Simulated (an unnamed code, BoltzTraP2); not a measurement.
# Band extrema and thermoelectric coefficients of ZnH2 (invented, CdI2 type), part 2 of 3

Wanted: the gap, valleys, effective masses and constant-relaxation-time transport of ZnH2 (invented, CdI2 type).

unnamed code; DFT PBEsol, scalar-relativistic, plane waves, PAW.

So far, gap on the ground-state mesh (eV): step 2 (a first look on a coarse mesh) 1.67; step 3 (relaxing cell and atoms, k-mesh 9×9×4) 2.39; step 4 (relaxing cell and atoms, k-mesh 12×12×6, smearing width 0.02 eV) 1.80.

## (5) Relaxing the structure

This relaxation starts from the cell in which the run before ended, with a plane-wave basis chosen for that cell.

Input file input.yaml:

```yaml
crystal:
  lattice:
    - [2.7371842898, 2.611e-07, 0.0]
    - [-1.368592371, 2.3704709992, 0.0]
    - [0.0, 0.0, 4.3131784824]
  atoms:
    - { symbol: Zn, position: [0.0, 0.0, 0.0] }
    - { symbol: H, position: [0.3333333333, 0.6666666667, 0.2281445246] }
    - { symbol: H, position: [0.6666666667, 0.3333333333, 0.7718554754] }
kpoints:
  mp_grid: { grid: [12, 12, 6] }
hamiltonian:
  xc: pbesol
scf:
  occupations: { method: gaussian, width: 0.02 }
output:
  forces: true
  stress: true
  eigenvalues: true
relax:
  adjacent_minimum: "off"
  f_tol: 0.005
  max_steps: 80
  cell: { stress_tol: 0.05 }
```

Run with:

```
$ dft run input.yaml --threads 2 --pin off --max-ram 5120MiB --backend cpu --events-out ev --progress --plain --runs-dir out
```

Numbers of over 12 decimals in the logs are rounded to 6 here.

The log of the run:

```text
[...]
Crystal: 3 atoms, lattice volume = 27.986 Å³
Basis set: ecut = 420 eV, 537 PW (Γ), exchange–correlation on 40×40×60 points (8 copies of the dense FFT grid, shifted against one another)
Bands: 11, of which v1, the nominal top of the filled ones, is band 7 counted from 1 (6 counted from 0)
Symmetry: 12 space group operations
[...]
k-points: 100 of 864
[...]
--- Relaxed structure (1 steps of the walk, 1 accepted, 1 SCFs on fresh bases) ---
[...]
cell:  # Å, volume = 27.9857 Å³
    - [2.737184, 2.6108889594534926e-7, 0.0]
    - [-1.368592, 2.370471, 0.0]
    - [0.0, 0.0, 4.3131784824]
  atoms:
    - { symbol: Zn, position: [0.0, 0.0, 0.0] }
    - { symbol: H, position: [0.333333, 0.666667, 0.228145] }
    - { symbol: H, position: [0.666667, 0.333333, 0.7718554754] }
[key lines of the parts left out:]
SCF converged after 5 iterations
Free energy (F): -3311.404009 eV
Fermi energy:    5.197445 eV
P = ⅓ Tr σ = -0.0078 GPa (-0.078 kbar)
```

Run time: 2.7 s. Hardware: 2 threads of Arm Neoverse V1, shared host; peak memory 0.32 GiB.

Little changed from the start: no atom moved by 0.005 Å and no cell edge by 0.1 %.

This step gave:

```
pressure : -0.007821 GPa
```

## (6) Tighter thresholds

The runs that follow take small differences, which need a base closer to rest than an ordinary relaxation gives.

input.yaml: that of step 5 with these lines changed.

```diff
@@ -14,3 +14,3 @@
 scf:
-  occupations: { method: gaussian, width: 0.02 }
+  occupations: { method: fixed }
 output:
@@ -21,4 +21,4 @@
   adjacent_minimum: "off"
-  f_tol: 0.005
-  max_steps: 80
-  cell: { stress_tol: 0.05 }
+  f_tol: 0.001
+  max_steps: 60
+  cell: { stress_tol: 0.01 }
```

The log of the run:

```text
[...]
Crystal: 3 atoms, lattice volume = 27.986 Å³
Basis set: ecut = 420 eV, 537 PW (Γ), exchange–correlation on 40×40×60 points (8 copies of the dense FFT grid, shifted against one another)
Bands: 11, of which v1, the nominal top of the filled ones, is band 7 counted from 1 (6 counted from 0)
Symmetry: 12 space group operations
[...]
k-points: 100 of 864
[...]
k-point 99: bands = [... 3 lower, -2.2441, -1.8920, 2.9850, 2.9850, 6.8107, 9.8338, 9.8338, 10.0714]
--- Relaxed structure (3 steps of the walk, 3 accepted, 1 SCFs on fresh bases) ---
[...]
cell:  # Å, volume = 27.9666 Å³
    - [2.737101, 2.610809574004554e-7, 0]
    - [-1.368551, 2.370399, 0]
    - [0, 0, 4.310497]
  atoms:
    - { symbol: Zn, position: [0, 0, 0] }
    - { symbol: H, position: [0.333333, 0.666667, 0.228282] }
    - { symbol: H, position: [0.666667, 0.333333, 0.771718] }
[key lines of the parts left out:]
SCF converged after 5 iterations
Free energy (F): -3311.404016 eV
Fermi energy:    4.307065 eV
P = ⅓ Tr σ = 0.0006 GPa (0.006 kbar)
```

Elapsed: 4.8 s, on 2 threads; peak memory 0.32 GiB.

Little changed from the start: no atom moved by 0.005 Å and no cell edge by 0.1 %.

Numbers from this step:

```
pressure                            : 5.62e-4 GPa
volume per atom                     : 9.322 Å³
gap on the ground-state mesh        : 1.794 eV
direct gap on the ground-state mesh : 3.201 eV
```

## (7) Band mesh and path

A mesh of 18×18×10 points at fixed density shows where the extrema lie and feeds the interpolation.

Input file input.yaml:

```yaml
crystal:
  lattice:
    - [2.7371010642, 2.611e-07, 0.0]
    - [-1.3685507582, 2.3703989238, 0.0]
    - [0.0, 0.0, 4.3104968527]
  atoms:
    - { symbol: Zn, position: [0.0, 0.0, 0.0] }
    - { symbol: H, position: [0.3333333333, 0.6666666667, 0.2282822083] }
    - { symbol: H, position: [0.6666666667, 0.3333333333, 0.7717177917] }
kpoints:
  mp_grid: { grid: [12, 12, 6] }
  band_path:
    path:
      - [[0.0, 0.0, 0.0], [0.5, 0.0, 0.0], [0.33333333, 0.33333333, 0.0], [0.0, 0.0, 0.0], [0.0, 0.0, 0.5], [0.5, 0.0, 0.5], [0.33333333, 0.33333333, 0.5], [0.0, 0.0, 0.5]]
      - [[0.5, 0.0, 0.5], [0.5, 0.0, 0.0]]
      - [[0.33333333, 0.33333333, 0.5], [0.33333333, 0.33333333, 0.0]]
    npoints: 8
hamiltonian:
  xc: pbesol
scf:
  occupations: { method: gaussian, width: 0.01 }
  n_extra_bands: 9
output:
  eigenvalues: true
  boltztrap: { nscf_kmesh: [18, 18, 10] }
checkpoint:
  read: start.run
  write: ck
  compress: false
  write_wavefunctions: false
  write_every: 100000
```

The log of the run:

```text
Warning: checkpoint.read: basis.xc_grid differs: saved 2, current 1 (points along each axis for each point of the dense box; where the key is left out runs that use forces, runs that use the stress, dielectric runs by a finite field, finite-displacement phonons, runs of phonons.displacement_patterns under a GGA or a meta-GGA, phonons by method: dfpt, dielectric runs by the response, runs on support functions, runs on [...]
[...]
Crystal: 3 atoms, lattice volume = 27.967 Å³
Basis set: ecut = 420 eV, 537 PW (Γ)
Bands: 16, of which v1, the nominal top of the filled ones, is band 7 counted from 1 (6 counted from 0)
Symmetry: 12 space group operations
[...]
k-points: 100 of 864
[...]
SCF iter   2: F=-3311.404040 eV  HF=-3311.404040 eV  |F-HF|=3.27e-11  |Δ(HF+E_count)|=   2.68e-9  Δρ=3.03e-7  dr2=2.57e-11  ethr=1.00e-12  ⟨swp⟩=3.9  Hψ=4229  notcnv=0
SCF 1 converged in 2 iterations: F = -3311.404040 eV  dr2 = 2.57e-11
[...]
NSCF: frozen V_eff on 75 k-points
[...]
SCF converged after 2 iterations
Free energy (F): -3311.404040 eV
[...]
Internal energy: -3311.404040 eV  (E = F + TS)
E sigma→0 (E₀):  -3311.404040 eV
Fermi energy:    5.203846 eV
[...]
--- Band table (eV; the first three rows and the last of 100) ---
  k-point 0: bands = [... 3 lower, -2.3056, -1.8510, -1.8510, 0.9857, 8.2984, 18.0715, 19.3764, 21.9236, ... 5 higher]
  k-point 1: bands = [... 3 lower, -2.3013, -1.8517, -1.8517, 0.4636, 9.2553, 17.9746, 19.1418, 22.0213, ... 5 higher]
  k-point 2: bands = [... 3 lower, -2.1897, -1.8529, -1.8529, -0.4834, 11.5142, 16.8209, 19.0859, 22.2357, ... 5 higher]
  k-point 99: bands = [... 3 lower, -2.2442, -1.8920, 2.9850, 2.9850, 6.8107, 9.8338, 9.8338, 10.0714, ... 5 higher]
```

The job ended after 3.7 s (2 threads; peak memory 0.3 GiB).

Electronic bands along the path, in eV, zero at the Fermi level of the run; v1 is the highest filled band, c1 the lowest empty one:

| point | v2 | v1 | c1 | c2 | c3 | c4 |
| --- | --- | --- | --- | --- | --- | --- |
| Γ | -7.05 | -4.22 | 3.10 | 12.87 | 14.17 | 16.72 |
| halfway | -7.10 | -2.24 | 4.45 | 5.94 | 9.78 | 12.07 |
| M | -5.50 | -2.24 | 3.40 | 4.46 | 8.38 | 9.98 |
| halfway | -4.43 | -2.05 | 2.65 | 5.15 | 6.95 | 8.81 |
| K | -2.50 | -2.50 | 0.90 | 6.64 | 6.64 | 7.57 |
| halfway | -6.93 | -1.76 | 4.91 | 6.27 | 6.38 | 11.75 |
| Γ | -7.05 | -4.22 | 3.10 | 12.87 | 14.17 | 16.72 |
| halfway | -7.06 | -5.22 | 5.08 | 12.41 | 13.83 | 16.92 |
| A | -7.06 | -6.18 | 8.76 | 9.45 | 14.07 | 16.62 |
| halfway | -7.10 | -3.96 | 5.94 | 7.80 | 11.13 | 12.45 |
| L | -5.12 | -1.89 | 1.93 | 2.18 | 10.41 | 11.56 |
| halfway | -4.08 | -1.75 | 2.06 | 2.86 | 6.15 | 8.71 |
| H | -2.22 | -2.22 | 1.61 | 4.63 | 4.63 | 4.87 |
| halfway | -6.79 | -3.42 | 5.95 | 6.46 | 9.12 | 11.56 |
| A | -7.06 | -6.18 | 8.76 | 9.45 | 14.07 | 16.62 |
| jump to L | -5.12 | -1.89 | 1.93 | 2.18 | 10.41 | 11.56 |
| halfway | -5.32 | -2.08 | 2.49 | 3.27 | 9.78 | 10.18 |
| M | -5.50 | -2.24 | 3.40 | 4.46 | 8.38 | 9.98 |
| jump to H | -2.22 | -2.22 | 1.61 | 4.63 | 4.63 | 4.87 |
| halfway | -2.37 | -2.37 | 1.19 | 5.45 | 5.45 | 6.08 |
| K | -2.50 | -2.50 | 0.90 | 6.64 | 6.64 | 7.57 |

The electronic bands as a text plot (rows in eV, shown from -7.1 to 4.9 only):

```
    4.6 |   +   +++    +                +     ++  +         ++
    4.1 |    +          +  +           +      +            +
    3.6 | ++    +           +  +                +           +
    3.1 |+     + ++          ++          +   +   +        ++
    2.6 |     +        +                    +            ++
    2.1 |          +                    + ++++  +        +
    1.6 |           + +                  +    ++             +
    1.1 |            +                                        +++
    0.6 |
    0.1 |
   -0.4 |
   -0.9 |              **
   -1.4 |    **       *                         **
   -1.9 |      *   **    **              ******          **
   -2.4 |   *   ***  *                  *      *  *        ******
   -2.9 |  *               *           *      *
   -3.4 | *         *       *                   *  *
   -3.9 |*         *  *      *        *      *
   -4.4 |                     **            *       **
   -4.9 |         *                  *     *     *
   -5.4 |       **     *        *   *    **           *  ****
   -5.9 |      *                 ***              *    *
   -6.4 |               *               *               *
   -6.9 |******          ***************           ******
         Γ      M    K        Γ   A       L    H       A|L M|H  K
```

On this path the gap is indirect, 1.79 eV, with the valence top between K and Γ and the conduction bottom at K. The least direct gap is 2.94 eV.

## (8) Search between mesh points

An extremum need not lie on a mesh point. Small steps around each candidate give slope and curvature, and a Newton step moves towards the true extremum.

input.yaml, the sections that differ from step 7:

```yaml
kpoints:
  mp_grid: { grid: [12, 12, 6] }
output:
  eigenvalues: true
  eigenstates:
    kpoints:
      - [0.0, 0.444444444, -0.4]
      - [0.031749253, 0.428569816, -0.4]
      - [3.0e-09, 0.471940102, -0.4]
      - [0.0, 0.444444444, -0.35]
      - [0.022450114, 0.452661753, -0.4]
      - [0.02245011, 0.413777021, -0.4]
      - [0.022450112, 0.433219387, -0.364644661]
      - [0.022450112, 0.433219387, -0.435355339]
      [... 30 more points cut here ...]
# crystal, hamiltonian, scf, checkpoint: as in step 7
```

The log of the run:

```text
[...]
Crystal: 3 atoms, lattice volume = 27.967 Å³
Basis set: ecut = 420 eV, 537 PW (Γ)
Bands: 16, of which v1, the nominal top of the filled ones, is band 7 counted from 1 (6 counted from 0)
Symmetry: 12 space group operations
[...]
k-points: 100 of 864
[...]
SCF iter   2: F=-3311.404040 eV  HF=-3311.404040 eV  |F-HF|=3.27e-11  |Δ(HF+E_count)|=   2.68e-9  Δρ=3.03e-7  dr2=2.57e-11  ethr=1.00e-12  ⟨swp⟩=3.9  Hψ=4229  notcnv=0
SCF 1 converged in 2 iterations: F = -3311.404040 eV  dr2 = 2.57e-11
[...]
SCF converged after 2 iterations
Free energy (F): -3311.404040 eV
[...]
Internal energy: -3311.404040 eV  (E = F + TS)
E sigma→0 (E₀):  -3311.404040 eV
Fermi energy:    5.203846 eV
[...]
--- Band table (eV; the first three rows and the last of 100) ---
  k-point 0: bands = [... 3 lower, -2.3056, -1.8510, -1.8510, 0.9857, 8.2984, 18.0715, 19.3764, 21.9236, ... 5 higher]
  k-point 1: bands = [... 3 lower, -2.3013, -1.8517, -1.8517, 0.4636, 9.2553, 17.9746, 19.1418, 22.0213, ... 5 higher]
  k-point 2: bands = [... 3 lower, -2.1897, -1.8529, -1.8529, -0.4834, 11.5142, 16.8209, 19.0859, 22.2357, ... 5 higher]
  k-point 99: bands = [... 3 lower, -2.2442, -1.8920, 2.9850, 2.9850, 6.8107, 9.8338, 9.8338, 10.0714, ... 5 higher]
```

It took 1.5 s on 2 threads; peak memory 0.3 GiB; 2.7 s of CPU time.

## (9) Locating the extrema

input.yaml, the sections that differ from step 8:

```yaml
output:
  eigenvalues: true
  eigenstates:
    kpoints:
      - [0.0, 0.439963685, -0.41900886]
      - [0.010583084, 0.434672142, -0.41900886]
      - [1.0e-09, 0.449128905, -0.41900886]
      - [0.0, 0.439963685, -0.402342194]
      - [0.007483371, 0.442702788, -0.41900886]
      - [0.00748337, 0.429741211, -0.41900886]
      - [0.007483371, 0.436221999, -0.407223747]
      - [0.007483371, 0.436221999, -0.430793973]
      [... 30 more points cut here ...]
# crystal, kpoints, hamiltonian, scf, checkpoint: as in step 8
```

The log of the run:

```text
[...]
Crystal: 3 atoms, lattice volume = 27.967 Å³
Basis set: ecut = 420 eV, 537 PW (Γ)
Bands: 16, of which v1, the nominal top of the filled ones, is band 7 counted from 1 (6 counted from 0)
Symmetry: 12 space group operations
[...]
k-points: 100 of 864
[...]
--- Band table (eV; the first three rows and the last of 100) ---
  k-point 0: bands = [... 3 lower, -2.3056, -1.8510, -1.8510, 0.9857, 8.2984, 18.0715, 19.3764, 21.9236, ... 5 higher]
  k-point 1: bands = [... 3 lower, -2.3013, -1.8517, -1.8517, 0.4636, 9.2553, 17.9746, 19.1418, 22.0213, ... 5 higher]
  k-point 2: bands = [... 3 lower, -2.1897, -1.8529, -1.8529, -0.4834, 11.5142, 16.8209, 19.0859, 22.2357, ... 5 higher]
  k-point 99: bands = [... 3 lower, -2.2442, -1.8920, 2.9850, 2.9850, 6.8107, 9.8338, 9.8338, 10.0714, ... 5 higher]
[key lines of the parts left out:]
SCF converged after 2 iterations
Free energy (F): -3311.404040 eV
Fermi energy:    5.203846 eV
```

The job ended after 1.5 s (2 threads; peak memory 0.3 GiB; 2.7 s of CPU time).

## (10) Effective masses

The curvature is taken from levels at small steps around each extremum, in 13 directions and at two step lengths.

input.yaml, the sections that differ from step 9:

```yaml
output:
  eigenvalues: true
  eigenstates:
    kpoints:
      - [0.333333333, 0.333333333, 0.0]
      - [0.336818319, 0.33159084, 0.0]
      - [0.333333334, 0.336351419, 0.0]
      - [0.333333333, 0.333333333, 0.005488295]
      - [0.33579759, 0.334235314, 0.0]
      - [0.33579759, 0.329967096, 0.0]
      - [0.33579759, 0.332101205, 0.003880811]
      - [0.33579759, 0.332101205, -0.003880811]
      [... 151 more points cut here ...]
# crystal, kpoints, hamiltonian, scf, checkpoint: as in step 9
```

The log of the run:

```text
[...]
Crystal: 3 atoms, lattice volume = 27.967 Å³
Basis set: ecut = 420 eV, 537 PW (Γ)
Bands: 16, of which v1, the nominal top of the filled ones, is band 7 counted from 1 (6 counted from 0)
Symmetry: 12 space group operations
[...]
k-points: 100 of 864
[...]
SCF iter   2: F=-3311.404040 eV  HF=-3311.404040 eV  |F-HF|=3.27e-11  |Δ(HF+E_count)|=   2.68e-9  Δρ=3.03e-7  dr2=2.57e-11  ethr=1.00e-12  ⟨swp⟩=3.9  Hψ=4229  notcnv=0
SCF 1 converged in 2 iterations: F = -3311.404040 eV  dr2 = 2.57e-11
[...]
SCF converged after 2 iterations
Free energy (F): -3311.404040 eV
[...]
Internal energy: -3311.404040 eV  (E = F + TS)
E sigma→0 (E₀):  -3311.404040 eV
Fermi energy:    5.203846 eV
[...]
--- Band table (eV; the first three rows and the last of 100) ---
  k-point 0: bands = [... 3 lower, -2.3056, -1.8510, -1.8510, 0.9857, 8.2984, 18.0715, 19.3764, 21.9236, ... 5 higher]
  k-point 1: bands = [... 3 lower, -2.3013, -1.8517, -1.8517, 0.4636, 9.2553, 17.9746, 19.1418, 22.0213, ... 5 higher]
  k-point 2: bands = [... 3 lower, -2.1897, -1.8529, -1.8529, -0.4834, 11.5142, 16.8209, 19.0859, 22.2357, ... 5 higher]
  k-point 99: bands = [... 3 lower, -2.2442, -1.8920, 2.9850, 2.9850, 6.8107, 9.8338, 9.8338, 10.0714, ... 5 higher]
```

It took 2.3 s on 2 threads; peak memory 0.3 GiB.

This step gave:

| Property | Result |
| --- | --- |
| gap | 1.747 eV |
| least direct gap at the extrema | 3.192 eV |

Principal masses from central differences at 0.008 and 0.03 1/Å; none where several bands meet, where no mass tensor could be fitted or where the gap at the point is too small for a parabola. Band extrema:

| band | point | k1 | k2 | k3 | valleys in the zone | degeneracy | E - E_VBM (eV) | direct gap there (eV) | m1 (m_e) | m2 (m_e) | m3 (m_e) | DOS mass of one valley (m_e) | conductivity mass (m_e) | non-parabolicity (1/eV) |
| --- | --- | --- | --- | --- | --- | --- | --- | --- | --- | --- | --- | --- | --- | --- |
| conduction | K | 0.3333 | 0.3333 | 0 | 2 | 1 | 1.747 | 3.398 | 0.217 | 0.217 | 1.59 | 0.421 | 0.304 | - |
| conduction | (0,0.44,-0.42) | 0 | 0.4395 | -0.4192 | 6 | 1 | 2.311 | 3.192 | 0.135 | 0.801 | 1.11 | 0.494 | 0.314 | - |
| valence | Γ-K 0.71 | 0.2363 | 0.2363 | 0 | 6 | 1 | 0 | 3.984 | 0.319 | 0.577 | 1.2 | 0.604 | 0.526 | - |

Cartesian directions of the cell. Directional masses, by row:

| band | point | branch from the edge | offset from the edge (eV) | m along 100 (m_e) | m along 010 (m_e) | m along 001 (m_e) | m along 110 (m_e) | m along 101 (m_e) | m along 011 (m_e) | m along 111 (m_e) |
| --- | --- | --- | --- | --- | --- | --- | --- | --- | --- | --- |
| conduction | K | 1 | 0 | 0.217 | 0.217 | 1.59 | 0.217 | 0.381 | 0.381 | 0.304 |
| conduction | (0,0.44,-0.42) | 1 | 0 | 1.12 | 0.138 | 0.719 | 0.243 | 0.88 | 0.191 | 0.266 |
| valence | Γ-K 0.71 | 1 | 0 | 0.503 | 0.363 | 1.04 | 0.33 | 0.83 | 0.497 | 0.441 |

The refined gap is 1.747 eV, 47 meV under the value on the ground-state mesh, which misses an extremum.

[end of part 2 of 3]

[Launcher and loader lines and one remark on files are left out of these logs.]

[Logs are printed without paths, hosts, clocks, repeated set-up lines and the standing remarks that a program may print on its own settings, such as how far it seeks lower states.]

[Hosts, paths, dates, database ids (printed as entryN), source tags and the programs' standing remarks are cut or masked in the printed files.]
